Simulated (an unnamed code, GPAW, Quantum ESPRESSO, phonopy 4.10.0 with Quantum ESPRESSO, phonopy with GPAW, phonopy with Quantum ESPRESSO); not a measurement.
**NaSnCl3 (Pm-3m): frozen phonons in the unit cell**

Aim: the zone-centre modes of NaSnCl3 (Pm-3m) from the forces on displaced atoms, in more than one program.

Method: DFT LDA, scalar-relativistic, plane waves, JTH PAW pseudopotentials (first level), in Quantum ESPRESSO 7.5.

The structure was built from a prototype and need not be the compound's stable phase.

## Step 1: Set-up

Symmetry: Pm-3m, No. 221, cubic system. Conventional cell: a = 5.704 Å, b = 5.704 Å, c = 5.704 Å, α = 90.00°, β = 90.00°, γ = 90.00°. Nearest to Na lie 12 Cl at 4.03 Å. Nearest to Sn lie 6 Cl at 2.85 Å. Nearest to Cl lie 2 Sn at 2.85 Å. Farther neighbours and most contacts between anions are not listed.

Structure file:

```cif
data_structure
_symmetry_space_group_name_H-M 'Pm-3m'
_symmetry_Int_Tables_number 221
_cell_length_a 5.7036
_cell_length_b 5.7036
_cell_length_c 5.7036
_cell_angle_alpha 90.000
_cell_angle_beta 90.000
_cell_angle_gamma 90.000
_cell_volume 185.54
loop_
_atom_site_label
_atom_site_type_symbol
_atom_site_symmetry_multiplicity
_atom_site_Wyckoff_symbol
_atom_site_fract_x
_atom_site_fract_y
_atom_site_fract_z
_atom_site_occupancy
Na1 Na 1 a 0.00000 0.00000 0.00000 1
Sn1 Sn 1 b 0.50000 0.50000 0.50000 1
Cl1 Cl 3 c 0.50000 0.50000 0.00000 1
```

## Step 2: A first look

A cheap run with smearing and empty bands tells whether the crystal has a gap, which sets the smearing width and the k meshes later on.

This step: DFT LDA, scalar-relativistic, plane waves, PAW; PAW set soft_1 (unnamed code).

input.yaml

```yaml
crystal:
  lattice:
    - [5.7036, 0.0, 0.0]
    - [0.0, 5.7036, 0.0]
    - [0.0, 0.0, 5.7036]
  atoms:
    - { symbol: Na, position: [0.0, 0.0, 0.0] }
    - { symbol: Sn, position: [0.5, 0.5, 0.5] }
    - { symbol: Cl, position: [0.5, 0.5, 0.0] }
    - { symbol: Cl, position: [0.5, 0.0, 0.5] }
    - { symbol: Cl, position: [0.0, 0.5, 0.5] }
kpoints:
  mp_grid: { grid: [4, 4, 4] }
hamiltonian:
  xc: lda
  pseudopotentials: { kind: paw, paw: { folder: soft_1 }, xc_functional: pbe }
scf:
  occupations: { method: gaussian, width: 0.1 }
output:
  forces: true
  stress: true
  eigenvalues: true
```

Command:

```console
dft run input.yaml --threads 4 --pin off --max-ram 9216MiB --backend cpu --events-out ev --progress --plain --runs-dir out
```

Numbers of over 12 decimals in the logs are rounded to 6 here.

Log:

```text
Engine: dft, aarch64-unknown-linux-gnu
Pseudopotentials: kind: paw
Pseudopotential: Na, paw, valence charge 9, recommended cutoff 420 eV (normal), soft_1/Na.paw
Pseudopotential: Sn, paw, valence charge 14, recommended cutoff 420 eV (normal), soft_1/Sn.paw
Pseudopotential: Cl, paw, valence charge 7, recommended cutoff 420 eV (normal), soft_1/Cl.paw
Functional definition: SPW92
  exchange = slater_x
  correlation = pw_c
Crystal: 5 atoms, lattice volume = 185.544 Å³
Basis set: ecut = 420 eV, 3695 PW (Γ)
Bands: 27, of which v1, the nominal top of the filled ones, is band 22 counted from 1 (21 counted from 0)
Symmetry: 48 space group operations
Space group: Pm-3m (ITA 221), of the structure as read, at distance tolerance 5.7e-5 Å
k-points: 10 of 64
Non-local potential: Na, projectors of the file, l = 0: 3, l = 1: 2, l = 2: 1
Non-local potential: Sn, projectors of the file, l = 0: 2, l = 1: 2, l = 2: 2, l = 3: 1
[...]
--- Forces (eV/Å), atoms counted from 1 ---
  atom   1  Na    -0.00000000     0.00000000    -0.00000000
  atom   2  Sn     0.00000000     0.00000000    -0.00000000
  atom   3  Cl    -0.00000000    -0.00000000    -0.00000000
  atom   4  Cl    -0.00000000    -0.00000000     0.00000000
  atom   5  Cl     0.00000000     0.00000000     0.00000000
  max |Σ_I F_I| component: 2.03e-29 eV/Å
--- Stress (GPa, compression-positive) ---
       -3.219113       0.000000       0.000000
        0.000000      -3.219113       0.000000
        0.000000       0.000000      -3.219113
  P = ⅓ Tr σ = -3.2191 GPa (-32.191 kbar)
--- Band table (eV; the first three rows and the last of 10) ---
  k-point 0: bands = [... 18 lower, -0.7531, -0.7513, -0.7513, -0.7513, 3.2705, 6.9022, 6.9022, 6.9022, ... 1 higher]
  k-point 1: bands = [... 18 lower, -0.7947, -0.7477, -0.7477, -0.6028, 3.6963, 5.5024, 6.5743, 6.6176, ... 1 higher]
  k-point 2: bands = [... 18 lower, -0.8351, -0.7433, -0.7433, 0.1385, 4.0019, 4.4710, 5.5417, 6.4472, ... 1 higher]
  k-point 9: bands = [... 18 lower, -0.3645, -0.3645, -0.3645, 2.0253, 3.1477, 3.1477, 3.1477, 4.2181, ... 1 higher]
[key lines of the parts left out:]
SCF converged after 8 iterations
Free energy (F): -10483.414352 eV
Fermi energy:    2.581646 eV
```

It took 0.91 s on 4 threads of Arm Neoverse V2, shared host; peak memory 0.41 GiB.

Worked out from the results:

```yaml
pressure: -3.219 GPa
gap_on_the_k_mesh: 1.122 eV
volume_per_atom: 37.11 Å³
```

A gap of 1.1 eV opens on this mesh, so the crystal is taken as an insulator; the start stands at -3.2 GPa.

## Step 3: Relaxing the cell, Quantum ESPRESSO LDA

A level has its own equilibrium cell, which is sought here; levels that aren't relaxed below take the first one's cell. Plane waves with JTH PAW potentials: the basis doesn't move with the atoms and converges with the cutoff.

This step: DFT LDA, scalar-relativistic, plane waves, JTH PAW pseudopotentials (Quantum ESPRESSO 7.5).

relax.py

```python
import os
import numpy as np
from ase.io import read, write
from ase.calculators.espresso import Espresso, EspressoProfile
from ase.constraints import FixSymmetry
from ase.optimize import BFGS
from ase.filters import FrechetCellFilter

def calculator(label):
    return Espresso(profile=EspressoProfile(command='mpirun -n 4 pw.x -nk 4', pseudo_dir=os.path.abspath('pseudo')), directory=label,
                    pseudopotentials={'Na': 'Na.upf', 'Sn': 'Sn.upf', 'Cl': 'Cl.upf'}, kpts=(4, 4, 4),
                    input_data=dict(ecutwfc=68.0, ecutrho=340.0, occupations='smearing', smearing='gaussian', degauss=0.002, conv_thr=1e-10,
                                    mixing_beta=0.7, electron_maxstep=200, tprnfor=True, tstress=True, disk_io='none'))

atoms = read('POSCAR')
atoms.set_constraint(FixSymmetry(atoms, symprec=1e-3))
atoms.calc = calculator('relax')
opt = BFGS(FrechetCellFilter(atoms), trajectory='relax.traj')
if not opt.run(fmax=0.002, steps=80):
    raise RuntimeError('relaxation not converged')
print('cell', atoms.cell.cellpar().round(4), 'volume per atom', round(atoms.get_volume() / len(atoms), 4))
```

POSCAR

```
Na Sn Cl
 1.0000000000000000
     5.7035999999999998    0.0000000000000000    0.0000000000000000
     0.0000000000000000    5.7035999999999998    0.0000000000000000
     0.0000000000000000    0.0000000000000000    5.7035999999999998
 Na  Sn  Cl 
   1   1   3
Direct
  0.0000000000000000  0.0000000000000000  0.0000000000000000
  0.5000000000000000  0.5000000000000000  0.5000000000000000
  0.5000000000000000  0.5000000000000000  0.0000000000000000
  0.5000000000000000  0.0000000000000000  0.5000000000000000
  0.0000000000000000  0.5000000000000000  0.5000000000000000
```

Command:

```console
python relax.py
```

Log:

```text
[clock times left out]
Step          Energy          fmax
BFGS:    0   -10468.407252        0.746955
BFGS:    1   -10468.430655        0.722789
BFGS:    2   -10468.709530        0.186552
BFGS:    3   -10468.726730        0.010569
BFGS:    4   -10468.726708        0.000747
cell [ 5.3882  5.3882  5.3882 90.     90.     90.    ] volume per atom 31.2869
```

Step by step:

| step | energy less that of the first step (eV) | volume (Å³) |
| --- | --- | --- |
| 1 | 0.0000 | 185.54 |
| 2 | -0.0234 | 184.36 |
| 3 | -0.3023 | 163.51 |
| 4 | -0.3195 | 156.83 |
| 5 | -0.3195 | 156.43 |

| conventional cell, symmetrised | before | after | change |
| --- | --- | --- | --- |
| a (Å) | 5.704 | 5.388 | -5.5 % |
| b (Å) | 5.704 | 5.388 | -5.5 % |
| c (Å) | 5.704 | 5.388 | -5.5 % |
| volume (Å³/atom) | 37.11 | 31.29 | -15.7 % |

The relaxed structure:

```
Na Sn Cl
1.0
     5.38820    0.00000    0.00000
     0.00000    5.38820    0.00000
     0.00000    0.00000    5.38820
Na Sn Cl
1 1 3
Direct
  0.00000 0.00000 0.00000
  0.50000 0.50000 0.50000
  0.50000 0.50000 0.00000
  0.50000 0.00000 0.50000
  0.00000 0.50000 0.50000
```

Worked out from the results:

- volume per atom: 31.29 Å³

The cutoff is raised for this step, since the stress converges more slowly than the forces and a low one would shrink the cell.

## Step 4: Forces on displaced atoms, Quantum ESPRESSO LDA (own cell)

At the zone centre all cells move alike, so single atoms of the unit cell are moved, by 0.02 Å along the few directions that symmetry leaves unlike.

forces.py

```python
import os
import numpy as np
from ase.io import read, write
from ase.calculators.espresso import Espresso, EspressoProfile
from glob import glob

def calculator(label):
    return Espresso(profile=EspressoProfile(command='mpirun -n 4 pw.x -nk 4', pseudo_dir=os.path.abspath('pseudo')), directory=label,
                    pseudopotentials={'Na': 'Na.upf', 'Sn': 'Sn.upf', 'Cl': 'Cl.upf'}, kpts=(4, 4, 4),
                    input_data=dict(ecutwfc=50.0, ecutrho=250.0, occupations='smearing', smearing='gaussian', degauss=0.002, conv_thr=1e-10,
                                    mixing_beta=0.7, electron_maxstep=200, tprnfor=True, tstress=False, disk_io='none'))

forces = []
for name in sorted(glob('POSCAR-*')):
    atoms = read(name, format='vasp')
    atoms.calc = calculator(name.replace('POSCAR', 'disp'))
    forces.append(atoms.get_forces())
    print(name, 'energy', round(atoms.get_potential_energy(), 6), 'eV  largest force', round(float(abs(forces[-1]).max()), 5), 'eV/A', flush=True)
np.save('forces.npy', np.array(forces))
```

POSCAR

```
Na Sn Cl
 1.0000000000000000
     5.3882035999999989    0.0000000000000000    0.0000000000000000
     0.0000000000000000    5.3882035999999989    0.0000000000000000
     0.0000000000000000    0.0000000000000000    5.3882035999999989
 Na  Sn  Cl 
   1   1   3
Direct
  0.0000000000000000  0.0000000000000000  0.0000000000000000
  0.5000000000000000  0.5000000000000000  0.5000000000000000
  0.5000000000000000  0.5000000000000000  0.0000000000000000
  0.5000000000000000  0.0000000000000000  0.5000000000000000
  0.0000000000000000  0.5000000000000000  0.5000000000000000
```

displace.py

```python
import phonopy
from phonopy.interface.calculator import read_crystal_structure, write_supercells_with_displacements

cell, info = read_crystal_structure('POSCAR', interface_mode='vasp')
ph = phonopy.Phonopy(cell, supercell_matrix=[1, 1, 1], primitive_matrix='P')
ph.generate_displacements(distance=0.02)
write_supercells_with_displacements('vasp', ph.supercell, ph.supercells_with_displacements)
ph.save('phonopy_disp.yaml')
print(len(ph.supercells_with_displacements), 'displaced supercells of', len(ph.supercell), 'atoms')
```

Command:

```console
python displace.py
python forces.py
```

Log:

```text
POSCAR-001 energy -10468.652159 eV  largest force 0.01097 eV/A
POSCAR-002 energy -10468.651617 eV  largest force 0.04317 eV/A
POSCAR-003 energy -10468.651957 eV  largest force 0.0182 eV/A
```

The largest force components lie between 0.011 and 0.043 eV/Å. The forces are taken at 50 Ry, well under the cutoff of the relaxation, so they carry a larger basis error.

## Step 5: From forces to phonons, Quantum ESPRESSO LDA (own cell)

Forces over shifts give the constants, symmetry fills in the rest, and the drift of the forces is removed so that the acoustic modes vanish at Γ.

phonons.py

```python
import numpy as np
import phonopy

ph = phonopy.load('phonopy_disp.yaml', produce_fc=False, is_nac=False)
f = np.load('forces.npy')
ph.forces = f - f.mean(axis=1, keepdims=True)
ph.produce_force_constants()
ph.symmetrize_force_constants()
ph.run_qpoints([[0, 0, 0]])
print('THz', np.round(ph.qpoints.frequencies[0], 3))
ph.set_irreps([0, 0, 0], degeneracy_tolerance=0.05)
ph.show_irreps()
```

Command:

```console
python phonons.py
```

Log:

```text
THz [-2.986 -2.986 -2.986 -1.663 -1.663 -1.663 -0.     0.     0.     1.721
  1.721  1.721  3.427  3.427  3.427]

-------------------------------
  Irreducible representations
-------------------------------
q-point: [0. 0. 0.]
Point group: m-3m
Point group at q-point: m-3m

Original rotation matrices:

     1         2         3         4         5         6
 --------  --------  --------  --------  --------  --------
  1  0  0  -1  0  0   0 -1  0   0  1  0  -1  0  0   1  0  0
  0  1  0   0 -1  0   1  0  0  -1  0  0   0 -1  0   0  1  0
  0  0  1   0  0 -1   0  0  1   0  0 -1   0  0  1   0  0 -1

     7         8         9        10        11        12
 --------  --------  --------  --------  --------  --------
  0  1  0   0 -1  0   1  0  0  -1  0  0   0 -1  0   0  1  0
 -1  0  0   1  0  0   0 -1  0   0  1  0  -1  0  0   1  0  0
  0  0  1   0  0 -1   0  0 -1   0  0  1   0  0 -1   0  0  1

    13        14        15        16        17        18
 --------  --------  --------  --------  --------  --------
 -1  0  0   1  0  0   0  1  0   0 -1  0   0  0  1   0  0 -1
  0  1  0   0 -1  0   1  0  0  -1  0  0   1  0  0  -1  0  0
  0  0 -1   0  0  1   0  0 -1   0  0  1   0  1  0   0 -1  0

    19        20        21        22        23        24
 --------  --------  --------  --------  --------  --------
  0  0  1   0  0 -1   0  0  1   0  0 -1   0  0  1   0  0 -1
  0 -1  0   0  1  0  -1  0  0   1  0  0   0  1  0   0 -1  0
  1  0  0  -1  0  0   0 -1  0   0  1  0  -1  0  0   1  0  0

    25        26        27        28        29        30
 --------  --------  --------  --------  --------  --------
  0  0 -1   0  0  1   0  0 -1   0  0  1   0  0 -1   0  0  1
  1  0  0  -1  0  0   0 -1  0   0  1  0  -1  0  0   1  0  0
  0 -1  0   0  1  0  -1  0  0   1  0  0   0  1  0   0 -1  0

    31        32        33        34        35        36
 --------  --------  --------  --------  --------  --------
  0  0 -1   0  0  1   0  1  0   0 -1  0   1  0  0  -1  0  0
[...]
37        38        39        40        41        42
 --------  --------  --------  --------  --------  --------
[...]
43        44        45        46        47        48
 --------  --------  --------  --------  --------  --------
[...]
Transformation matrix:

 1.000  0.000  0.000
 0.000  1.000  0.000
 0.000  0.000  1.000

Rotation matrices after transformation matrix:

     E         i        C4        S4       C4^2       sgh
 --------  --------  --------  --------  --------  --------
[...]
C4        S4       C4^2       sgh       C2        sgd
 --------  --------  --------  --------  --------  --------
[...]
C4^2       sgh       C2        sgd       C3        S6
 --------  --------  --------  --------  --------  --------
[...]
C2        sgd       C3        S6        C4        S4
 --------  --------  --------  --------  --------  --------
[...]
C3        S6        C2        sgd       C3        S6
 --------  --------  --------  --------  --------  --------
[...]
C4        S4        C3        S6        C4        S4
 --------  --------  --------  --------  --------  --------
[...]
0  1  0   0 -1  0   0  0  1   0  0 -1   0  0  1   0  0 -1
  1  0  0  -1  0  0   1  0  0  -1  0  0   0 -1  0   0  1  0

    C3        S6        C2        sgd       C3        S6
 --------  --------  --------  --------  --------  --------
  0 -1  0   0  1  0  -1  0  0   1  0  0   0 -1  0   0  1  0
  0  0  1   0  0 -1   0  0  1   0  0 -1   0  0 -1   0  0  1
 -1  0  0   1  0  0   0  1  0   0 -1  0   1  0  0  -1  0  0

    C2        sgd       C3        S6        C4        S4
 --------  --------  --------  --------  --------  --------
 -1  0  0   1  0  0   0  1  0   0 -1  0   1  0  0  -1  0  0
  0  0 -1   0  0  1   0  0 -1   0  0  1   0  0 -1   0  0  1
  0 -1  0   0  1  0  -1  0  0   1  0  0   0  1  0   0 -1  0

Character table:

  1 (  -2.986): T1u
    ( 3,   0.0) ( 3, 180.0) ( 1,   0.0) ( 1, 180.0) ( 1, 180.0) ( 1,   0.0)
    ( 1,   0.0) ( 1, 180.0) ( 1, 180.0) ( 1,   0.0) ( 1, 180.0) ( 1,   0.0)
    ( 1, 180.0) ( 1,   0.0) ( 1, 180.0) ( 1,   0.0) ( 0,   0.0) ( 0,   0.0)
    ( 1, 180.0) ( 1,   0.0) ( 0,   0.0) ( 0,   0.0) ( 1,   0.0) ( 1, 180.0)
    ( 0,   0.0) ( 0,   0.0) ( 1, 180.0) ( 1,   0.0) ( 0,   0.0) ( 0,   0.0)
    ( 1,   0.0) ( 1, 180.0) ( 0,   0.0) ( 0,   0.0) ( 1,   0.0) ( 1, 180.0)
    ( 0,   0.0) ( 0,   0.0) ( 1, 180.0) ( 1,   0.0) ( 0,   0.0) ( 0,   0.0)
    ( 1, 180.0) ( 1,   0.0) ( 0,   0.0) ( 0,   0.0) ( 1,   0.0) ( 1, 180.0)

  4 (  -1.663): T2u
    ( 3,   0.0) ( 3, 180.0) ( 1, 180.0) ( 1,   0.0) ( 1, 180.0) ( 1,   0.0)
    ( 1, 180.0) ( 1,   0.0) ( 1, 180.0) ( 1,   0.0) ( 1,   0.0) ( 1, 180.0)
    ( 1, 180.0) ( 1,   0.0) ( 1,   0.0) ( 1, 180.0) ( 0,   0.0) ( 0,   0.0)
    ( 1,   0.0) ( 1, 180.0) ( 0,   0.0) ( 0,   0.0) ( 1, 180.0) ( 1,   0.0)
    ( 0,   0.0) ( 0,   0.0) ( 1,   0.0) ( 1, 180.0) ( 0,   0.0) ( 0,   0.0)
    ( 1, 180.0) ( 1,   0.0) ( 0,   0.0) ( 0,   0.0) ( 1, 180.0) ( 1,   0.0)
    ( 0,   0.0) ( 0,   0.0) ( 1,   0.0) ( 1, 180.0) ( 0,   0.0) ( 0,   0.0)
    ( 1,   0.0) ( 1, 180.0) ( 0,   0.0) ( 0,   0.0) ( 1, 180.0) ( 1,   0.0)

  7 (  -0.000): T1u
[...]
10 (   1.721): T1u
[...]
13 (   3.427): T1u
    ( 3,   0.0) ( 3, 180.0) ( 1,   0.0) ( 1, 180.0) ( 1, 180.0) ( 1,   0.0)
    ( 1,   0.0) ( 1, 180.0) ( 1, 180.0) ( 1,   0.0) ( 1, 180.0) ( 1,   0.0)
    ( 1, 180.0) ( 1,   0.0) ( 1, 180.0) ( 1,   0.0) ( 0,   0.0) ( 0,   0.0)
    ( 1, 180.0) ( 1,   0.0) ( 0,   0.0) ( 0,   0.0) ( 1,   0.0) ( 1, 180.0)
    ( 0,   0.0) ( 0,   0.0) ( 1, 180.0) ( 1,   0.0) ( 0,   0.0) ( 0,   0.0)
    ( 1,   0.0) ( 1, 180.0) ( 0,   0.0) ( 0,   0.0) ( 1,   0.0) ( 1, 180.0)
    ( 0,   0.0) ( 0,   0.0) ( 1, 180.0) ( 1,   0.0) ( 0,   0.0) ( 0,   0.0)
    ( 1, 180.0) ( 1,   0.0) ( 0,   0.0) ( 0,   0.0) ( 1,   0.0) ( 1, 180.0)
```

Numbers from this step:

| Quantity | Value |
| --- | --- |
| highest optical zone-centre mode (no LO-TO term) | 114.3 cm⁻¹ |
| lowest optical zone-centre mode | -99.62 cm⁻¹ |

No LO-TO term; unit eigenvectors of the mass-weighted matrix. The modes at Γ (shares of kinetic energy by element, %) (negative means imaginary):

| mode | frequency (cm⁻¹) | symmetry | Na % | Sn % | Cl % |
| --- | --- | --- | --- | --- | --- |
| 1 | -99.6 | T1u | 72 | 0 | 28 |
| 2 | -99.6 | T1u | 72 | 0 | 28 |
| 3 | -99.6 | T1u | 72 | 0 | 28 |
| 4 | -55.5 | T2u | 0 | 0 | 100 |
| 5 | -55.5 | T2u | 0 | 0 | 100 |
| 6 | -55.5 | T2u | 0 | 0 | 100 |
| 7 | 0.0 | T1u | 9 | 48 | 43 |
| 8 | 0.0 | T1u | 9 | 48 | 43 |
| 9 | 0.0 | T1u | 9 | 48 | 43 |
| 10 | 57.4 | T1u | 18 | 19 | 63 |
| 11 | 57.4 | T1u | 18 | 19 | 63 |
| 12 | 57.4 | T1u | 18 | 19 | 63 |
| 13 | 114.3 | T1u | 0 | 33 | 67 |
| 14 | 114.3 | T1u | 0 | 33 | 67 |
| 15 | 114.3 | T1u | 0 | 33 | 67 |

Displacements in mode 3 (-99.6 cm⁻¹), the largest set to 1:
```
Na1  0.00  1.00  0.48
Sn2  0.00  0.00  0.00
Cl3  0.00 -0.35  0.03
Cl4  0.00  0.05 -0.17
Cl5  0.00 -0.35 -0.17
```

Displacements in mode 14 (114.3 cm⁻¹), the largest set to 1:
```
Na1  0.00 -0.01  0.07
Sn2  0.00  0.06 -0.39
Cl3  0.00 -0.02  1.00
Cl4  0.00 -0.15  0.14
Cl5  0.00 -0.02  0.14
```

The lowest optical mode at Γ is imaginary, 100i cm⁻¹.

## Step 6: Displaced cells, GPAW LDA

Plane waves don't move with the atoms and converge with the cutoff; the PAW setups add fixed atomic parts.

This step: DFT LDA, scalar-relativistic, plane waves, GPAW PAW setups (GPAW 26.7.0).

forces.py

```python
import os
import numpy as np
from ase.io import read, write
from gpaw import GPAW, PW, FermiDirac
from glob import glob
from ase.parallel import parprint, world

def calculator(label):
    return GPAW(mode=PW(650), xc='LDA', kpts={'size': (4, 4, 4), 'gamma': True}, occupations=FermiDirac(0.01),
                convergence={'forces': 1e-4, 'density': 1e-7}, maxiter=200, txt=label + '.txt')

forces = []
for name in sorted(glob('POSCAR-*')):
    atoms = read(name, format='vasp')
    atoms.calc = calculator(name.replace('POSCAR', 'disp'))
    forces.append(atoms.get_forces())
    parprint(name, 'energy', round(atoms.get_potential_energy(), 6), 'eV  largest force', round(float(abs(forces[-1]).max()), 5), 'eV/A', flush=True)
if world.rank == 0:
    np.save('forces.npy', np.array(forces))
```

POSCAR is that of step 4.

displace.py is that of step 4.

Command:

```console
python displace.py
mpirun -n 4 gpaw python forces.py
```

Log:

```text
POSCAR-001 energy -18.361448 eV  largest force 0.0111 eV/A
POSCAR-002 energy -18.360921 eV  largest force 0.04183 eV/A
POSCAR-003 energy -18.361244 eV  largest force 0.01675 eV/A
```

Worked out from the results:

- net force left over, by displaced cell: 0, 2.00e-5, 1.00e-5 eV/Å

The largest force components lie between 0.011 and 0.042 eV/Å.

(Part 1 of 2 ends here.)

[Host names and launcher messages were left out of these logs when they were recorded.]

[Logs are printed without paths, hosts, clocks, repeated set-up lines and the standing remarks that a program may print on its own settings, such as how far it seeks lower states.]

[Hosts, paths, dates, database ids (printed as entryN), source tags and the programs' standing remarks are cut or masked in the printed files.]
